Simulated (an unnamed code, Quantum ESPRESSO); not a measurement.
# blue phosphorene, 1 layer, rectangular cell: the energy at a withheld member of a series

**Set-up.** Quantum ESPRESSO 7.5, PBE, GBRV ultrasoft. Cell and atoms are first relaxed; each strained cell is then held, the other axis too, and the atoms relax in it. A periodic run with 15 Å of vacuum in the starting cell gives the vacuum levels, and bands follow along a path. The series steps strain along the first axis. Energies count from the lowest.

```
strain along the first axis  energy (eV)
                       -4 %       0.0808
                       -3 %       0.0445
                       -2 %       0.0195
                       -1 %       0.0049
                        0 %       0.0000
                        1 %       0.0042
                        2 %       0.0167
                        4 %       0.0644
```

**Question.** What is the energy at 3 %?

**Worked estimate.** The rows at 2 % and 4 % give a slope of (0.0644 − (0.0167))/(4 − (2)) = 0.02385, so a straight line gives 0.0406 eV. A parabola through these and the row at 1 % gives 0.0368 eV.

**The withheld run.** 0.0370 eV. The line misses by +0.0036 and the parabola by −0.0002 eV. The parabola does better.

**Limits.** Semilocal gaps are too small; the 1×1 cell can't ripple over many cells under compression as a free sheet would. No spin-orbit coupling.

Wall times in the study that this comes from, which may hold more runs than are used here (PBE, P, 4 atoms), all on 4 MPI ranks of Arm Neoverse V1, shared host:

| program | run | k-mesh | cutoff | runs | wall time |
| --- | --- | --- | --- | --- | --- |
| Quantum ESPRESSO's pw.x | relaxation of atoms | 10×6×1 | 50 Ry | 9 | 39 s to 2.1 min each |
| Quantum ESPRESSO's pw.x | SCF | 10×6×1 | 40 Ry | 9 | 20 to 25 s each |
| Quantum ESPRESSO's pp.x | post-processing | – | – | 9 | 0.87 to 0.93 s each |
| Quantum ESPRESSO's pw.x | bands at fixed density | – | 40 Ry | 9 | 55 to 61 s each |

Each time is that of one step. Some steps read the files of earlier runs, which need not all be listed here.

[Logs are printed without paths, hosts, clocks, repeated set-up lines and the standing remarks that a program may print on its own settings, such as how far it seeks lower states.]
